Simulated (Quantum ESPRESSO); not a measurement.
## K2Pt (Fm-3m): modes at Γ and the response to a field

Aim: the zone-centre modes of K2Pt (Fm-3m).

Method: DFT LDA, scalar-relativistic, plane waves, PseudoDojo norm-conserving pseudopotentials, in Quantum ESPRESSO 7.5.

## (1) The structure

It takes space group Fm-3m (No. 225, cubic). Conventional cell: a = 7.563 Å, b = 7.563 Å, c = 7.563 Å, α = 90.00°, β = 90.00°, γ = 90.00°. Nearest to K lie 4 Pt at 3.27 Å. Pt has 8 K at 3.27 Å nearest. Farther neighbours are not listed.

## (2) A first look

A cheap run with smearing and empty bands tells whether the crystal has a gap, which decides between fixed occupations and smearing later on.

The input, probe.in:

```
 &control
    calculation='scf',
    prefix='x',
    outdir='./tmp',
    pseudo_dir='./pseudo',
    tprnfor=.true.,
    tstress=.true.,
    verbosity='high',
 /
 &system
    ibrav=2,
    celldm(1)=14.29185937,
    nat=3,
    ntyp=2,
    ecutwfc=92.0,
    occupations='smearing',
    smearing='gaussian',
    degauss=0.01,
 /
 &electrons
    conv_thr=1.0d-07,
    mixing_beta=0.7,
    electron_maxstep=100,
 /
ATOMIC_SPECIES
 K      39.0983  K.upf
 Pt    195.0840  Pt.upf
ATOMIC_POSITIONS crystal
 K      0.250000000   0.250000000   0.250000000
 K      0.750000000   0.750000000   0.750000000
 Pt     0.000000000   0.000000000   0.000000000
K_POINTS automatic
 4 4 4 0 0 0
```

Run with:

```bash
$ OMP_NUM_THREADS=1 mpirun -n 4 pw.x -nk 4 -in probe.in > probe.out
```

The program printed:

```text
[banners, grids, parts of the stress and lines that vanish by symmetry left out]
Program PWSCF v.7.5
     bravais-lattice index     =            2
     lattice parameter (alat)  =      14.2919  a.u.
[...]
kinetic-energy cutoff     =      92.0000  Ry
     charge density cutoff     =     368.0000  Ry
     scf convergence threshold =      1.0E-07
[...]
Exchange-correlation= SLA  PW   NOGX NOGC
                           (   1   4   0   0   0   0   0)
[...]
48 Sym. Ops., with inversion, found
[...]
(     0          1          0      )
                  (     0          0          1      )
[...]
(  0.0000000  1.0000000  0.0000000 )
                  (  0.0000000  0.0000000  1.0000000 )
[...]
(     1          0         -1      )
                  (     0          0         -1      )
[...]
(     0          1         -1      )
                  (     0          1          0      )
[...]
( -1.0000000  0.0000000  0.0000000 )
                  (  0.0000000  1.0000000  0.0000000 )
[...]
number of k points=     8  Gaussian smearing, width (Ry)=  0.0100
[...]
End of self-consistent calculation
[...]
the Fermi energy is     5.0222 ev
!    total energy              =    -381.02666095 Ry
[...]
convergence has been achieved in   9 iterations
[...]
atom    1 type  1   force =    -0.00000000    0.00000000   -0.00000000
     atom    2 type  1   force =     0.00000000   -0.00000000    0.00000000
     atom    3 type  2   force =     0.00000000    0.00000000    0.00000000
[...]
Total force =     0.000000     Total SCF correction =     0.000000
[...]
total   stress  (Ry/bohr**3)                   (kbar)     P=      -19.05
[...]
XML data file, charge density, pseudopotentials, collected wavefunctions

   JOB DONE.
```

Elapsed: 7.1 s, on 4 MPI ranks of Arm Neoverse V2, shared host; 28 s of CPU time.

Read from the output:

| Quantity | Value |
| --- | --- |
| volume per atom | 36.05 Å³ |
| pressure | -1.905 GPa |
| gap on the k-mesh | 1.303 eV |

A gap of 1.3 eV opens on this mesh, so the crystal is taken as an insulator; the start stands at -1.9 GPa.

## (3) Relaxation

The relaxation runs at a cutoff a fifth above that of the response, since stress converges more slowly with the basis than frequencies do. Forces and stress are brought to rest with tight thresholds.

The input, relax.in:

```
 &control
    calculation='vc-relax',
    prefix='x',
    outdir='./tmp',
    pseudo_dir='./pseudo',
    tprnfor=.true.,
    tstress=.true.,
    forc_conv_thr=2.0d-05,
    etot_conv_thr=1.0d-07,
    nstep=40,
 /
 &system
    ibrav=2,
    celldm(1)=14.29185937,
    nat=3,
    ntyp=2,
    ecutwfc=110,
    occupations='fixed',
    nbnd=20,
 /
 &electrons
    conv_thr=1.0d-11,
    mixing_beta=0.7,
    electron_maxstep=100,
 /
 &ions
 /
 &cell
    press_conv_thr=0.2,
 /
ATOMIC_SPECIES
 K      39.0983  K.upf
 Pt    195.0840  Pt.upf
ATOMIC_POSITIONS crystal
 K      0.250000000   0.250000000   0.250000000
 K      0.750000000   0.750000000   0.750000000
 Pt     0.000000000   0.000000000   0.000000000
K_POINTS automatic
 6 6 6 0 0 0
```

Run with:

```bash
$ OMP_NUM_THREADS=1 mpirun -n 4 pw.x -nk 4 -in relax.in > relax.out
```

The program printed:

```text
[banners, grids, parts of the stress and lines that vanish by symmetry left out]
[banner, memory and clock lines left out]
Program PWSCF v.7.5

[...]
kinetic-energy cutoff     =     110.0000  Ry
     charge density cutoff     =     440.0000  Ry
     scf convergence threshold =      1.0E-11
[...]
energy convergence thresh.=      1.0E-07
     force convergence thresh. =      2.0E-05
     press convergence thresh. =      2.0E-01
     Exchange-correlation= SLA  PW   NOGX NOGC
                           (   1   4   0   0   0   0   0)
[...]
48 Sym. Ops., with inversion, found
[...]
number of k points=    16
[...]
End of self-consistent calculation
[...]
highest occupied, lowest unoccupied level (ev):     4.3605    5.6662
!    total energy              =    -381.02685597 Ry
[...]
convergence has been achieved in  13 iterations
[...]
atom    1 type  1   force =     0.00000000    0.00000000    0.00000000
     atom    2 type  1   force =     0.00000000    0.00000000    0.00000000
     atom    3 type  2   force =     0.00000000    0.00000000   -0.00000000
     Total force =     0.000000     Total SCF correction =     0.000000
[...]
total   stress  (Ry/bohr**3)                   (kbar)     P=      -18.91
[...]
number of bfgs steps    =   0
[...]
CELL_PARAMETERS (alat= 14.29185937)
[...]
ATOMIC_POSITIONS (crystal)
K                0.2500000000        0.2500000000        0.2500000000
K                0.7500000000        0.7500000000        0.7500000000
Pt              -0.0000000000        0.0000000000        0.0000000000
[...]
New effective cutoffs (rho, wfc):  442.74  110.71
[...]
End of self-consistent calculation
[...]
highest occupied, lowest unoccupied level (ev):     4.4278    5.7501
!    total energy              =    -381.02772983 Ry
[...]
convergence has been achieved in   9 iterations
[...]
atom    1 type  1   force =     0.00000000    0.00000000    0.00000000
     atom    2 type  1   force =    -0.00000000    0.00000000   -0.00000000
     atom    3 type  2   force =     0.00000000    0.00000000    0.00000000
     Total force =     0.000000     Total SCF correction =     0.000000
[...]
total   stress  (Ry/bohr**3)                   (kbar)     P=      -17.73
[...]
number of bfgs steps    =   1
[...]
WARNING: bfgs curvature condition failed, Theta= 0.859
[...]
CELL_PARAMETERS (alat= 14.29185937)
[...]
ATOMIC_POSITIONS (crystal)
K                0.2500000000        0.2500000000        0.2500000000
[...]
New effective cutoffs (rho, wfc):  447.06  111.79
[...]
End of self-consistent calculation
[...]
highest occupied, lowest unoccupied level (ev):     4.5304    5.8784
!    total energy              =    -381.02892109 Ry
[...]
convergence has been achieved in  11 iterations
[...]
atom    1 type  1   force =     0.00000000    0.00000000    0.00000000
     atom    2 type  1   force =    -0.00000000   -0.00000000   -0.00000000
     atom    3 type  2   force =    -0.00000000   -0.00000000    0.00000000
     Total force =     0.000000     Total SCF correction =     0.000000
[...]
total   stress  (Ry/bohr**3)                   (kbar)     P=      -15.82
[...]
number of bfgs steps    =   2
[...]
CELL_PARAMETERS (alat= 14.29185937)
[...]
Total force =     0.000000     Total SCF correction =     0.000000
[...]
total   stress  (Ry/bohr**3)                   (kbar)     P=       -7.25
[...]
number of bfgs steps    =   4
[...]
CELL_PARAMETERS (alat= 14.29185937)
[...]
ATOMIC_POSITIONS (crystal)
[...]
New effective cutoffs (rho, wfc):  477.21  119.33
[...]
highest occupied, lowest unoccupied level (ev):     5.2660    6.8025
!    total energy              =    -381.03260450 Ry
[...]
convergence has been achieved in  11 iterations
[...]
Total force =     0.000000     Total SCF correction =     0.000000
[...]
total   stress  (Ry/bohr**3)                   (kbar)     P=        1.07
[...]
number of bfgs steps    =   5
[...]
CELL_PARAMETERS (alat= 14.29185937)
[...]
ATOMIC_POSITIONS (crystal)
[...]
New effective cutoffs (rho, wfc):  475.50  118.90
[...]
highest occupied, lowest unoccupied level (ev):     5.2234    6.7487
!    total energy              =    -381.03261633 Ry
[...]
convergence has been achieved in  10 iterations
[...]
atom    2 type  1   force =     0.00000000   -0.00000000   -0.00000000
     atom    3 type  2   force =     0.00000000    0.00000000    0.00000000
     Total force =     0.000000     Total SCF correction =     0.000000
[...]
total   stress  (Ry/bohr**3)                   (kbar)     P=       -0.07
[...]
number of bfgs steps    =   6
[...]
CELL_PARAMETERS (alat= 14.29185937)
[...]
ATOMIC_POSITIONS (crystal)
[...]
New effective cutoffs (rho, wfc):  475.60  118.92
[...]
End of self-consistent calculation
[...]
highest occupied, lowest unoccupied level (ev):     5.2260    6.7520
!    total energy              =    -381.03261639 Ry
[...]
convergence has been achieved in   7 iterations
[...]
atom    1 type  1   force =     0.00000000   -0.00000000   -0.00000000
     atom    2 type  1   force =    -0.00000000    0.00000000    0.00000000
     atom    3 type  2   force =     0.00000000    0.00000000    0.00000000
     Total force =     0.000000     Total SCF correction =     0.000000
[...]
total   stress  (Ry/bohr**3)                   (kbar)     P=       -0.00
[...]
bfgs converged in   8 scf cycles and   7 bfgs steps
[...]
End of BFGS Geometry Optimization
     Final enthalpy           =    -381.0326163864 Ry
     File ./tmp/x.bfgs deleted, as requested
[...]
CELL_PARAMETERS (alat= 14.29185937)
[...]
ATOMIC_POSITIONS (crystal)
[...]
K                0.7500000000        0.7500000000        0.7500000000
Pt              -0.0000000000        0.0000000000       -0.0000000000
[...]
Final scf calculation at the relaxed structure.
[...]
kinetic-energy cutoff     =     110.0000  Ry
     charge density cutoff     =     440.0000  Ry
     scf convergence threshold =      1.0E-13
[...]
press convergence thresh. =      2.0E-01
     Exchange-correlation= SLA  PW   NOGX NOGC
                           (   1   4   0   0   0   0   0)
[...]
48 Sym. Ops., with inversion, found
[...]
number of k points=    16
[...]
c_bands:  1 eigenvalues not converged
     c_bands:  1 eigenvalues not converged
[...]
End of self-consistent calculation
[...]
highest occupied, lowest unoccupied level (ev):     5.2260    6.7520
!    total energy              =    -381.03260609 Ry
[...]
convergence has been achieved in  24 iterations
[...]
atom    1 type  1   force =    -0.00000000   -0.00000000    0.00000000
     atom    2 type  1   force =     0.00000000    0.00000000   -0.00000000
     atom    3 type  2   force =    -0.00000000   -0.00000000   -0.00000000
     Total force =     0.000000     Total SCF correction =     0.000000
[...]
total   stress  (Ry/bohr**3)                   (kbar)     P=       -0.00
[...]
XML data file, charge density, pseudopotentials, collected wavefunctions
```

Wall time 4.3 min (4 MPI ranks).

Relaxation path:

```tsv
step	energy less that of the first step (eV)	largest force (eV/Å)	pressure (GPa)	volume (Å³)
1	0.0000	0.0000	-1.89	108.15
2	-0.0119	0.0000	-1.77	107.11
3	-0.0281	0.0000	-1.58	105.56
4	-0.0485	0.0000	-1.27	103.27
5	-0.0697	0.0000	-0.72	99.89
6	-0.0782	0.0000	0.11	95.71
7	-0.0784	0.0000	-0.01	96.23
8	-0.0784	0.0000	0.00	96.20
9	-0.0782	0.0000	0.00	96.20
```

```tsv
conventional cell, symmetrised	before	after	change
a (Å)	7.563	7.274	-3.8 %
b (Å)	7.563	7.274	-3.8 %
c (Å)	7.563	7.274	-3.8 %
volume (Å³/atom)	36.05	32.07	-11.0 %
```

Final coordinates:

```
K Pt
1.0
    -3.63676    0.00000    3.63676
     0.00000    3.63676    3.63676
    -3.63676    3.63676    0.00000
K Pt
2 1
Direct
  0.25000 0.25000 0.25000
  0.75000 0.75000 0.75000
  0.00000 0.00000 0.00000
```

The last row of the table of steps is pw.x's closing run on a basis chosen anew for the final cell, so its energy can jump.

Numbers from this step:

```yaml
volume_per_atom: 32.07 Å³
pressure: 0 GPa
gap_on_the_k_mesh: 1.526 eV
```

The volume changes by -11.0 % from the cell with which this run began.

## (4) Ground state

The response is built on this ground state, so it is converged far tighter than an energy would need. With a gap, occupations are fixed, which also allows the response to an electric field.

The input, scf.in:

```
 &control
    calculation='scf',
    prefix='x',
    outdir='./tmp',
    pseudo_dir='./pseudo',
    tprnfor=.true.,
    tstress=.true.,
 /
 &system
    ibrav=2,
    celldm(1)=13.74496388,
    nat=3,
    ntyp=2,
    ecutwfc=92.0,
    occupations='fixed',
    nbnd=20,
 /
 &electrons
    conv_thr=1.0d-12,
    mixing_beta=0.7,
    electron_maxstep=100,
 /
ATOMIC_SPECIES
 K      39.0983  K.upf
 Pt    195.0840  Pt.upf
ATOMIC_POSITIONS crystal
 K      0.250000000   0.250000000   0.250000000
 K      0.750000000   0.750000000   0.750000000
 Pt     0.000000000   0.000000000   0.000000000
K_POINTS automatic
 6 6 6 0 0 0
```

Run with:

```bash
$ OMP_NUM_THREADS=1 mpirun -n 4 pw.x -nk 4 -in scf.in > scf.out
```

The program printed:

```text
[banners, grids, parts of the stress and lines that vanish by symmetry left out]
[banner, memory and clock lines left out]
Program PWSCF v.7.5

[...]
kinetic-energy cutoff     =      92.0000  Ry
     charge density cutoff     =     368.0000  Ry
     scf convergence threshold =      1.0E-12
[...]
Exchange-correlation= SLA  PW   NOGX NOGC
                           (   1   4   0   0   0   0   0)
[...]
48 Sym. Ops., with inversion, found
[...]
number of k points=    16
[...]
End of self-consistent calculation
[...]
highest occupied, lowest unoccupied level (ev):     5.2260    6.7520
!    total energy              =    -381.03254951 Ry
[...]
convergence has been achieved in  10 iterations
[...]
atom    1 type  1   force =     0.00000000   -0.00000000    0.00000000
     atom    2 type  1   force =    -0.00000000    0.00000000   -0.00000000
     atom    3 type  2   force =     0.00000000    0.00000000    0.00000000
     Total force =     0.000000     Total SCF correction =     0.000000
[...]
total   stress  (Ry/bohr**3)                   (kbar)     P=       -0.02
[...]
XML data file, charge density, pseudopotentials, collected wavefunctions
```

Run time: 15 s. Hardware: 4 MPI ranks; 59 s of CPU time.

This step gave:

| Property | Result |
| --- | --- |
| pressure | -0.002 GPa |

The cell stands at -0.002 GPa, close enough for phonons.

(Continued in part 2 of 3.)

[Host names and launcher messages were left out of these logs when they were recorded.]

[Logs are printed without paths, hosts, clocks, repeated set-up lines and the standing remarks that a program may print on its own settings, such as how far it seeks lower states.]

[Hosts, paths, dates, database ids (printed as entryN), source tags and the programs' standing remarks are cut or masked in the printed files.]
